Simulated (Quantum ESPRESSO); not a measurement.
**Cu K-edge XANES of ZnCu (Pm-3m)**

Aim: the near-edge shape at the Cu K edge of ZnCu (Pm-3m), and what the core hole does to it.

Method: X-ray absorption near-edge structure, plane-wave PAW PBE, one-electron final states by a Lanczos continued fraction, in Quantum ESPRESSO 7.5.

Report form: the programs' logs are mostly left out.

## Step 1: Set-up

It takes space group Pm-3m (No. 221, cubic). The conventional cell has a = 2.945 Å, b = 2.945 Å, c = 2.945 Å, α = 90.00°, β = 90.00°, γ = 90.00°. Nearest to Zn lie 8 Cu at 2.55 Å. Nearest to Cu lie 8 Zn at 2.55 Å. Farther neighbours are not listed.

## Step 2: Ground state of the crystal

A plain self-consistent run shows whether there is a gap, which decides the set-up of the core-hole run.

File scf.in:

```
&control
   calculation='scf', prefix='x', pseudo_dir='../pp', outdir='tmp', tprnfor=.true.
/
&system
   ibrav=0, nat=2, ntyp=2, nbnd=16
   ecutwfc=60, ecutrho=340
   occupations='smearing', smearing='mv', degauss=0.015
/
&electrons
   conv_thr=2.0e-08, electron_maxstep=120
   mixing_beta=0.5
/
ATOMIC_SPECIES
Zn 1.0 Zn.pbe-dn-kjpaw.UPF
Cu3 1.0 Cu.pbe-dn-kjpaw.UPF
CELL_PARAMETERS angstrom
  2.94500000 0.00000000 0.00000000
  0.00000000 2.94500000 0.00000000
  0.00000000 0.00000000 2.94500000
ATOMIC_POSITIONS crystal
Zn   0.50000000 0.50000000 0.50000000
Cu3  0.00000000 0.00000000 0.00000000
K_POINTS automatic
9 9 9 0 0 0
```

File Zn.pbe-dn-kjpaw.ld1.in:

```
&input
   title='Zn', zed=30., rel=1, iswitch=3, dft='PBE',
   config='[Ar] 4s2 4p0.3 3d9.7'
/
&inputp
   file_pseudopw='Zn.pbe-dn-kjpaw.UPF', author='',
   lpaw=.true.,
   pseudotype=3,
   lloc=-1,
   rcloc=1.9,
   which_augfun='PSQ',
   rmatch_augfun_nc=.true.,
   nlcc=.true.,
   new_core_ps=.true.,
   rcore=1.0,
   tm=.true.,
   lgipaw_reconstruction=.true., use_paw_as_gipaw=.true.
/
6
4S  1  0  2.00  0.00  1.20  2.20  0.0
4S  1  0  0.00  6.10  1.20  2.20  0.0
4P  2  1  0.30  0.00  1.20  2.20  0.0
4P  2  1  0.00  6.30  1.20  2.20  0.0
3D  3  2  9.70  0.00  1.20  1.70  0.0
3D  3  2  0.00 -0.80  1.20  1.70  0.0
```

File Cu.pbe-dn-kjpaw.ld1.in:

```
&input
   title='Cu', zed=29., rel=1, iswitch=3, dft='PBE',
   config='[Ar] 4s1.5 4p0 3d9.5'
/
&inputp
   file_pseudopw='Cu.pbe-dn-kjpaw.UPF', author='',
   lpaw=.true.,
   pseudotype=3,
   lloc=-1,
   rcloc=1.9,
   which_augfun='PSQ',
   rmatch_augfun_nc=.true.,
   nlcc=.true.,
   new_core_ps=.true.,
   rcore=1.0,
   tm=.true.,
   lgipaw_reconstruction=.true., use_paw_as_gipaw=.true.
/
6
4S  1  0  1.50  0.00  1.30  2.10  0.0
4S  1  0  0.00  6.10  1.30  2.10  0.0
4P  2  1  0.00  0.00  1.30  2.10  0.0
4P  2  1  0.00  6.30  1.30  2.10  0.0
3D  3  2  9.50  0.00  1.30  1.80  0.0
3D  3  2  0.00 -0.20  1.30  1.80  0.0
```

The run is started by

```console
OMP_NUM_THREADS=1 mpirun --oversubscribe --bind-to none -np 4 pw.x -nk 4 -in scf.in > scf.out
```

Wall time 5.3 s (4 MPI ranks of Intel Xeon Platinum 8488C (Sapphire Rapids), shared host); peak memory 0.08 GiB; 20 s of CPU time.

Absorbing atoms carry a label of their own (element plus a letter or digit), as the spectrum program needs them as separate species.

The mesh shows no gap, so the system is treated as a metal and the core electron is put at the Fermi level (neutral cell).

## Step 3: Spectrum without a core hole, Cu atom 2

Without a hole the spectrum is the empty density of states of the right symmetry on the absorber, weighted by matrix elements. It needs only the small cell and serves as the baseline.

The absorber has 8 Zn at 2.55 Å and 6 Cu at 2.94 Å (cube and octahedron, as in bcc, site symmetry m-3m).

File xspectra.in:

```
&input_xspectra
   calculation='xanes_dipole', edge='K'
   prefix='x', outdir='tmp', xiabs=2, xe0=12.698
   xonly_plot=.false., x_save_file='xanes.sav'
   xniter=3000, xcheck_conv=20, xerror=0.005
   xcoordcrys=.false., xepsilon(1)=1, xepsilon(2)=0, xepsilon(3)=0
/
&plot
   xnepoint=413, xemin=-10, xemax=45, terminator=.true., cut_occ_states=.true.
   xgamma=0.4
/
&pseudos
   filecore='../Cu.wfc'
/
&cut_occ
   cut_desmooth=0.1, cut_stepl=0.05, cut_stepu=0.05, cut_ierror=1e-5
/
8 8 8 0 0 0
```

The run is started by

```console
OMP_NUM_THREADS=1 mpirun --oversubscribe --bind-to none -np 4 xspectra.x -nk 4 -in xspectra.in > xspectra.out
```

Elapsed: 13 s, on 4 MPI ranks; peak memory 0.09 GiB; 52 s of CPU time.

The core hole lives too briefly for so narrow a line (tabulated full width 1.6 eV). The run keeps xgamma small, and the tables are broadened afterwards: Lorentzian half width 0.78 eV up to 4 eV, rising linearly to 1.75 eV at 25 eV (not a setting of the program: the run's 0.4 eV curve was folded afterwards with a further Lorentzian).

The Cu K spectrum, Cu atom 2, no core hole (energy from the energy zero of the input (xe0, at the border of filled and empty states); intensity scaled to a mean of 1 over the first 20 eV; folded afterwards to Lorentzian half width 0.78 eV up to 4 eV, rising linearly to 1.75 eV at 25 eV; the points at xe0, where the cut of filled states can leave a spike, are interpolated):

```csv
E (eV),intensity
-2.0,0.08
-1.0,0.12
0.0,0.22
1.0,0.37
2.0,0.41
3.0,0.50
4.0,0.65
5.0,0.74
6.0,0.84
7.0,0.90
8.0,0.96
9.0,0.99
10.0,1.03
11.0,1.05
12.0,1.18
13.0,1.24
14.0,1.38
15.0,1.60
16.0,1.59
17.0,1.44
18.0,1.31
19.0,1.19
20.0,1.10
21.0,1.04
22.0,1.04
23.0,1.08
24.0,1.17
25.0,1.23
26.0,1.22
27.0,1.19
28.0,1.19
29.0,1.25
30.0,1.32
31.0,1.36
32.0,1.40
```

Main maxima below 30 eV (height): 15.5 eV (1.63) and 25.2 eV (1.23). A K edge sees empty p states on the absorber.

## Step 4: Reference energy of the supercell

The photon energy needs a difference of total energies, so the cell and mesh of the coming hole run are first run without a hole.

File scf.in:

```
&control
   calculation='scf', prefix='x', pseudo_dir='../pp', outdir='tmp', tprnfor=.true.
/
&system
   ibrav=0, nat=16, ntyp=2, nbnd=114
   ecutwfc=60, ecutrho=340
   occupations='smearing', smearing='mv', degauss=0.015
/
&electrons
   conv_thr=1.6e-07, electron_maxstep=120
   mixing_beta=0.5
/
ATOMIC_SPECIES
Zn 1.0 Zn.pbe-dn-kjpaw.UPF
Cu 1.0 Cu.pbe-dn-kjpaw.UPF
CELL_PARAMETERS angstrom
  5.89000000 0.00000000 0.00000000
  0.00000000 5.89000000 0.00000000
  0.00000000 0.00000000 5.89000000
ATOMIC_POSITIONS crystal
Zn   0.25000000 0.25000000 0.25000000
Zn   0.25000000 0.25000000 0.75000000
Zn   0.25000000 0.75000000 0.25000000
Zn   0.75000000 0.25000000 0.25000000
Zn   0.25000000 0.75000000 0.75000000
Zn   0.75000000 0.25000000 0.75000000
Zn   0.75000000 0.75000000 0.25000000
Zn   0.75000000 0.75000000 0.75000000
Cu   0.00000000 0.00000000 0.00000000
Cu   0.00000000 0.00000000 0.50000000
Cu   0.00000000 0.50000000 0.00000000
Cu   0.50000000 0.00000000 0.00000000
Cu   0.00000000 0.50000000 0.50000000
Cu   0.50000000 0.00000000 0.50000000
Cu   0.50000000 0.50000000 0.00000000
Cu   0.50000000 0.50000000 0.50000000
K_POINTS automatic
5 5 5 0 0 0
```

The run is started by

```console
OMP_NUM_THREADS=1 mpirun --oversubscribe --bind-to none -np 4 pw.x -nk 4 -in scf.in > scf.out
```

The job ended after 99 s (4 MPI ranks; peak memory 0.4 GiB; 6.6 min of CPU time).

Reference energy: -751263.889 eV with the cores included.

## Step 5: The atom with a core hole

The frozen core must hold the hole, so the absorber gets a data set of its own.

File Cu.pbe-dn-kjpaw-1sch.ld1.in:

```
&input
   title='Cu', zed=29., rel=1, iswitch=3, dft='PBE',
   config='1s1 2s2 2p6 3s2 3p6 4s2 4p0 3d10'
/
&inputp
   file_pseudopw='Cu.pbe-dn-kjpaw-1sch.UPF', author='',
   lpaw=.true.,
   pseudotype=3,
   lloc=-1,
   rcloc=1.9,
   which_augfun='PSQ',
   rmatch_augfun_nc=.true.,
   nlcc=.true.,
   new_core_ps=.true.,
   rcore=1.0,
   tm=.true.,
   zval=12,
   lgipaw_reconstruction=.true., use_paw_as_gipaw=.true.
/
6
4S  1  0  2.00  0.00  1.17  2.10  0.0
4S  1  0  0.00  6.10  1.17  2.10  0.0
4P  2  1  0.00  0.00  1.17  2.10  0.0
4P  2  1  0.00  6.30  1.17  2.10  0.0
3D  3  2  10.00  0.00  1.17  1.80  0.0
3D  3  2  0.00  -0.20  1.17  1.80  0.0
```

The run is started by

```console
ld1.x < Cu.pbe-dn-kjpaw-1sch.ld1.in > Cu.pbe-dn-kjpaw-1sch.ld1.out
```

Wall time 0.89 s (1 MPI rank); peak memory 0.13 GiB.

Removing the core electron and adding it to the valence shell costs the free atom 9011.2 eV.

## Step 6: Supercell with XCH, Cu atom 2

The holes are 5.9 Å apart. The excited electron is kept in the cell, where it fills the lowest empty states and screens the hole.

Changes to scf.in since step 4:

```diff
@@ -4,3 +4,3 @@
 &system
-   ibrav=0, nat=16, ntyp=2, nbnd=114
+   ibrav=0, nat=16, ntyp=3, nbnd=115
    ecutwfc=60, ecutrho=340
@@ -14,2 +14,3 @@
 Zn 1.0 Zn.pbe-dn-kjpaw.UPF
+Cu0 1.0 Cu.pbe-dn-kjpaw-1sch.UPF
 Cu 1.0 Cu.pbe-dn-kjpaw.UPF
@@ -28,3 +29,3 @@
 Zn   0.75000000 0.75000000 0.75000000
-Cu   0.00000000 0.00000000 0.00000000
+Cu0  0.00000000 0.00000000 0.00000000
 Cu   0.00000000 0.00000000 0.50000000
```

The run is started by

```console
OMP_NUM_THREADS=1 mpirun --oversubscribe --bind-to none -np 4 pw.x -nk 4 -in scf.in > scf.out
```

Wall time 2 min (4 MPI ranks); peak memory 0.41 GiB.

Energy with the hole: -742249.224 eV, cores included.

## Step 7: Spectrum with XCH, Cu atom 2

The Lanczos recursion gives the spectrum without computing empty bands; each polarisation needs a run of its own on the full k mesh. xe0 is set between filled and empty states, and states below it are cut, here at the Fermi level, which holds the excited electron. The file of filecore holds the core orbital, taken from the hole-free data set.

Changes to xspectra.in since step 3:

```diff
@@ -2,3 +2,3 @@
    calculation='xanes_dipole', edge='K'
-   prefix='x', outdir='tmp', xiabs=2, xe0=12.698
+   prefix='x', outdir='tmp', xiabs=2, xe0=12.8607
    xonly_plot=.false., x_save_file='xanes.sav'
@@ -17,2 +17,2 @@
 /
-8 8 8 0 0 0
+4 4 4 0 0 0
```

The run is started by

```console
OMP_NUM_THREADS=1 mpirun --oversubscribe --bind-to none -np 4 xspectra.x -nk 4 -in xspectra.in > xspectra.out
```

The job ended after 3.1 min (4 MPI ranks; peak memory 0.22 GiB).

The Cu K spectrum, Cu atom 2, excited-electron core hole (neutral cell) (energy from the energy zero of the input (xe0, at the border of filled and empty states); intensity scaled to a mean of 1 over the first 20 eV; folded afterwards to Lorentzian half width 0.78 eV up to 4 eV, rising linearly to 1.75 eV at 25 eV; the points at xe0, where the cut of filled states can leave a spike, are interpolated):

```csv
E (eV),intensity
-2.0,0.09
-1.5,0.11
-1.0,0.13
-0.5,0.18
0.0,0.25
0.5,0.34
1.0,0.41
1.5,0.44
2.0,0.46
2.5,0.51
3.0,0.58
3.5,0.67
4.0,0.77
4.5,0.81
5.0,0.85
5.5,0.90
6.0,0.93
6.5,0.96
7.0,0.98
7.5,1.01
8.0,1.03
8.5,1.04
9.0,1.06
9.5,1.06
10.0,1.05
10.5,1.06
11.0,1.12
11.5,1.19
12.0,1.23
12.5,1.25
13.0,1.28
13.5,1.35
14.0,1.45
14.5,1.53
15.0,1.52
15.5,1.44
16.0,1.35
16.5,1.27
17.0,1.21
17.5,1.16
18.0,1.11
18.5,1.06
19.0,1.01
19.5,0.98
20.0,0.95
20.5,0.93
21.0,0.93
21.5,0.94
22.0,0.95
22.5,0.98
23.0,1.02
23.5,1.07
24.0,1.11
24.5,1.13
25.0,1.13
25.5,1.12
26.0,1.11
26.5,1.09
27.0,1.08
27.5,1.09
28.0,1.10
28.5,1.13
29.0,1.17
29.5,1.22
30.0,1.25
30.5,1.27
31.0,1.28
31.5,1.28
32.0,1.28
```

Main maxima below 30 eV (height): 14.7 eV (1.54) and 24.8 eV (1.14). 

The total-energy difference is 9014.67 eV. One term is added: -29.93 eV, since the hole is spin-paired here and a spin-polarised one costs that much less in the free atom (computed apart). The photon energy is then 8984.74 eV. The tabulated edge of the element is 8979 eV. The functional leaves an error of a few eV in such absolute values.

## Step 8: Quadrupole spectrum with XCH, Cu atom 2

Pre-edge features of transition metals can come from s→d transitions, which the dipole operator misses, so the quadrupole term is computed on the same field.

Changed against the first core-hole run: operator from dipole to quadrupole.

File xspectra.in:

```
&input_xspectra
   calculation='xanes_quadrupole', edge='K'
   prefix='x', outdir='tmp', xiabs=2, xe0=12.8607
   xonly_plot=.false., x_save_file='xanes.sav'
   xniter=3000, xcheck_conv=20, xerror=0.005
   xcoordcrys=.false., xepsilon(1)=1, xepsilon(2)=0, xepsilon(3)=0
   xkvec(1)=0, xkvec(2)=1, xkvec(3)=0
/
&plot
   xnepoint=226, xemin=-8, xemax=22, terminator=.true., cut_occ_states=.true.
   xgamma=0.4
/
&pseudos
   filecore='../Cu.wfc'
/
&cut_occ
   cut_desmooth=0.1, cut_stepl=0.05, cut_stepu=0.05, cut_ierror=1e-5
/
4 4 4 0 0 0
```

Wall time 2.5 min (4 MPI ranks); peak memory 0.22 GiB; 10 min of CPU time.

Dipole and quadrupole parts on one scale (eps x, k y):

```csv
E (eV),dipole,quadrupole × 20
-3.0,0.07,0.00
-2.0,0.09,0.00
-1.0,0.13,0.00
0.0,0.25,0.01
1.0,0.41,0.01
2.0,0.46,0.03
3.0,0.58,0.03
4.0,0.77,0.02
5.0,0.85,0.03
6.0,0.93,0.03
7.0,0.98,0.02
8.0,1.03,0.03
9.0,1.06,0.03
10.0,1.05,0.02
11.0,1.12,0.02
12.0,1.23,0.02
13.0,1.28,0.01
14.0,1.45,0.02
15.0,1.52,0.02
16.0,1.35,0.01
17.0,1.21,0.01
18.0,1.11,0.02
19.0,1.01,0.02
20.0,0.95,0.03
21.0,0.93,0.03
22.0,0.95,0.03
```

## Step 9: Supercell with FCH, Cu atom 2

The holes are 5.9 Å apart. The excited electron is left out and a uniform background balances the charge.

Changed against the first core-hole run: core hole to FCH.

Changes to scf.in since step 6:

```diff
@@ -4,5 +4,6 @@
 &system
-   ibrav=0, nat=16, ntyp=3, nbnd=115
+   ibrav=0, nat=16, ntyp=3, nbnd=114
    ecutwfc=60, ecutrho=340
    occupations='smearing', smearing='mv', degauss=0.015
+   tot_charge=1
 /
```

The run is started by

```console
OMP_NUM_THREADS=1 mpirun --oversubscribe --bind-to none -np 4 pw.x -nk 4 -in scf.in > scf.out
```

It took 1.7 min on 4 MPI ranks; peak memory 0.41 GiB.

Energy with the hole: -742262.021 eV, cores included.

## Step 10: Spectrum with FCH, Cu atom 2

Changed against the first core-hole run: core hole to FCH.

File xspectra.in:

```
&input_xspectra
   calculation='xanes_dipole', edge='K'
   prefix='x', outdir='tmp', xiabs=2, xe0=12.7315
   xonly_plot=.false., x_save_file='xanes.sav'
   xniter=3000, xcheck_conv=20, xerror=0.005
   xcoordcrys=.false., xepsilon(1)=1, xepsilon(2)=0, xepsilon(3)=0
/
&plot
   xnepoint=413, xemin=-10, xemax=45, terminator=.true., cut_occ_states=.true.
   xgamma=0.4
/
&pseudos
   filecore='../Cu.wfc'
/
&cut_occ
   cut_desmooth=0.1, cut_stepl=0.05, cut_stepu=0.05, cut_ierror=1e-5
/
4 4 4 0 0 0
```

The run is started by

```console
OMP_NUM_THREADS=1 mpirun --oversubscribe --bind-to none -np 4 xspectra.x -nk 4 -in xspectra.in > xspectra.out
```

Elapsed: 3.1 min, on 4 MPI ranks; peak memory 0.22 GiB; 12 min of CPU time.

```csv
E (eV),first run,this run
-2.0,0.09,0.09
-1.0,0.13,0.13
0.0,0.25,0.25
1.0,0.41,0.41
2.0,0.46,0.46
3.0,0.58,0.56
4.0,0.77,0.75
5.0,0.85,0.84
6.0,0.93,0.92
7.0,0.98,0.98
8.0,1.03,1.03
9.0,1.06,1.06
10.0,1.05,1.06
11.0,1.12,1.10
12.0,1.23,1.22
13.0,1.28,1.27
14.0,1.45,1.42
15.0,1.52,1.54
16.0,1.35,1.39
17.0,1.21,1.24
18.0,1.11,1.14
19.0,1.01,1.03
20.0,0.95,0.97
21.0,0.93,0.93
22.0,0.95,0.95
23.0,1.02,1.01
24.0,1.11,1.10
25.0,1.13,1.14
26.0,1.11,1.12
27.0,1.08,1.09
28.0,1.10,1.10
29.0,1.17,1.16
30.0,1.25,1.24
31.0,1.28,1.28
32.0,1.28,1.28
```

Against the first run the r.m.s. difference is 2 %. The highest intensity below 24 eV goes from 14.7 eV (1.54) to 14.8 eV (1.54).

The photon energy of the zero moves by -0.07 eV.

## Step 11: Reference energy of the supercell

The cell and mesh change for the next run, so it gets a reference energy of its own.

File scf.in:

```
&control
   calculation='scf', prefix='x', pseudo_dir='../pp', outdir='tmp', tprnfor=.true.
/
&system
   ibrav=0, nat=8, ntyp=2, nbnd=57
   ecutwfc=60, ecutrho=340
   occupations='smearing', smearing='mv', degauss=0.015
/
&electrons
   conv_thr=8.0e-08, electron_maxstep=120
   mixing_beta=0.5
/
ATOMIC_SPECIES
Zn 1.0 Zn.pbe-dn-kjpaw.UPF
Cu 1.0 Cu.pbe-dn-kjpaw.UPF
CELL_PARAMETERS angstrom
  2.94500000 2.94500000 2.94500000
  -2.94500000 2.94500000 -2.94500000
  -2.94500000 -2.94500000 2.94500000
ATOMIC_POSITIONS crystal
Zn   0.50000000 0.00000000 0.00000000
Zn   0.50000000 0.50000000 0.50000000
Zn   0.00000000 0.00000000 0.50000000
Zn   0.00000000 0.50000000 0.00000000
Cu   0.00000000 0.00000000 0.00000000
Cu   0.00000000 0.50000000 0.50000000
Cu   0.50000000 0.00000000 0.50000000
Cu   0.50000000 0.50000000 0.00000000
K_POINTS automatic
6 6 6 0 0 0
```

The run is started by

```console
OMP_NUM_THREADS=1 mpirun --oversubscribe --bind-to none -np 4 pw.x -nk 4 -in scf.in > scf.out
```

It took 32 s on 4 MPI ranks; peak memory 0.2 GiB; 2.1 min of CPU time.

Reference energy: -375631.877 eV with the cores included.

## Step 12: Supercell with XCH, Cu atom 2

A smaller cell brings the holes closer; here they are 5.1 Å apart.

Changed against the first core-hole run: supercell atoms from 16 to 8.

Changes to scf.in since step 11:

```diff
@@ -4,3 +4,3 @@
 &system
-   ibrav=0, nat=8, ntyp=2, nbnd=57
+   ibrav=0, nat=8, ntyp=3, nbnd=58
    ecutwfc=60, ecutrho=340
@@ -14,2 +14,3 @@
 Zn 1.0 Zn.pbe-dn-kjpaw.UPF
+Cu0 1.0 Cu.pbe-dn-kjpaw-1sch.UPF
 Cu 1.0 Cu.pbe-dn-kjpaw.UPF
@@ -24,3 +25,3 @@
 Zn   0.00000000 0.50000000 0.00000000
-Cu   0.00000000 0.00000000 0.00000000
+Cu0  0.00000000 0.00000000 0.00000000
 Cu   0.00000000 0.50000000 0.50000000
```

It took 40 s on 4 MPI ranks; peak memory 0.2 GiB.

Energy with the hole: -366617.374 eV, cores included.

## Step 13: Spectrum with XCH, Cu atom 2

Changed against the first core-hole run: supercell atoms from 16 to 8.

Changes to xspectra.in since step 10:

```diff
@@ -2,3 +2,3 @@
    calculation='xanes_dipole', edge='K'
-   prefix='x', outdir='tmp', xiabs=2, xe0=12.7315
+   prefix='x', outdir='tmp', xiabs=2, xe0=12.8899
    xonly_plot=.false., x_save_file='xanes.sav'
@@ -17,2 +17,2 @@
 /
-4 4 4 0 0 0
+6 6 6 0 0 0
```

The run is started by

```console
OMP_NUM_THREADS=1 mpirun --oversubscribe --bind-to none -np 4 xspectra.x -nk 4 -in xspectra.in > xspectra.out
```

The job ended after 2.1 min (4 MPI ranks; peak memory 0.13 GiB).

```csv
E (eV),first run,this run
-2.0,0.09,0.09
-1.0,0.13,0.13
0.0,0.25,0.23
1.0,0.41,0.38
2.0,0.46,0.46
3.0,0.58,0.62
4.0,0.77,0.73
5.0,0.85,0.84
6.0,0.93,0.90
7.0,0.98,0.98
8.0,1.03,1.05
9.0,1.06,1.06
10.0,1.05,1.03
11.0,1.12,1.15
12.0,1.23,1.23
13.0,1.28,1.30
14.0,1.45,1.48
15.0,1.52,1.50
16.0,1.35,1.39
17.0,1.21,1.26
18.0,1.11,1.08
19.0,1.01,0.99
20.0,0.95,0.96
21.0,0.93,0.94
22.0,0.95,1.00
23.0,1.02,1.06
24.0,1.11,1.09
25.0,1.13,1.10
26.0,1.11,1.11
27.0,1.08,1.12
28.0,1.10,1.14
29.0,1.17,1.18
30.0,1.25,1.22
31.0,1.28,1.25
32.0,1.28,1.28
```

Against the first run the r.m.s. difference is 3 %. The highest intensity below 24 eV goes from 14.7 eV (1.54) to 14.6 eV (1.52).

The photon energy of the zero moves by -0.16 eV.

## Step 14: Reference energy of the supercell

File scf.in:

```
&control
   calculation='scf', prefix='x', pseudo_dir='../pp', outdir='tmp', tprnfor=.true.
/
&system
   ibrav=0, nat=16, ntyp=2, nbnd=114
   ecutwfc=60, ecutrho=340
   occupations='smearing', smearing='mv', degauss=0.015
/
&electrons
   conv_thr=1.6e-07, electron_maxstep=120
   mixing_beta=0.5
/
ATOMIC_SPECIES
Zn 1.0 Zn.pbe-dn-kjpaw.UPF
Cu 1.0 Cu.pbe-dn-kjpaw.UPF
CELL_PARAMETERS angstrom
  5.89000000 0.00000000 0.00000000
  0.00000000 5.89000000 0.00000000
  0.00000000 0.00000000 5.89000000
ATOMIC_POSITIONS crystal
Zn   0.25000000 0.25000000 0.25000000
Zn   0.25000000 0.25000000 0.75000000
Zn   0.25000000 0.75000000 0.25000000
Zn   0.75000000 0.25000000 0.25000000
Zn   0.25000000 0.75000000 0.75000000
Zn   0.75000000 0.25000000 0.75000000
Zn   0.75000000 0.75000000 0.25000000
Zn   0.75000000 0.75000000 0.75000000
Cu   0.00000000 0.00000000 0.00000000
Cu   0.00000000 0.00000000 0.50000000
Cu   0.00000000 0.50000000 0.00000000
Cu   0.50000000 0.00000000 0.00000000
Cu   0.00000000 0.50000000 0.50000000
Cu   0.50000000 0.00000000 0.50000000
Cu   0.50000000 0.50000000 0.00000000
Cu   0.50000000 0.50000000 0.50000000
K_POINTS automatic
1 1 1 0 0 0
```

The run is started by

```console
OMP_NUM_THREADS=1 mpirun --oversubscribe --bind-to none -np 4 pw.x -in scf.in > scf.out
```

Wall time 27 s (4 MPI ranks); peak memory 0.19 GiB; 1.8 min of CPU time.

The run finished; it serves as a test, and its numbers are not taken as the result.

(Part 1 of 2 ends here.)

[Logs are printed without paths, hosts, clocks, repeated set-up lines and the standing remarks that a program may print on its own settings, such as how far it seeks lower states.]

[Hosts, paths, dates, database ids (printed as entryN), source tags and the programs' standing remarks are cut or masked in the printed files.]

[Lists of maxima count a maximum above −3 eV only where it reaches 4 % of the highest in the window and stands out from its surroundings by 2 % of it (1.5 % where it reaches 55 %); shoulders and weaker maxima are passed over, and of the rest the first, up to two pre-edge ones and the few strongest are named.]
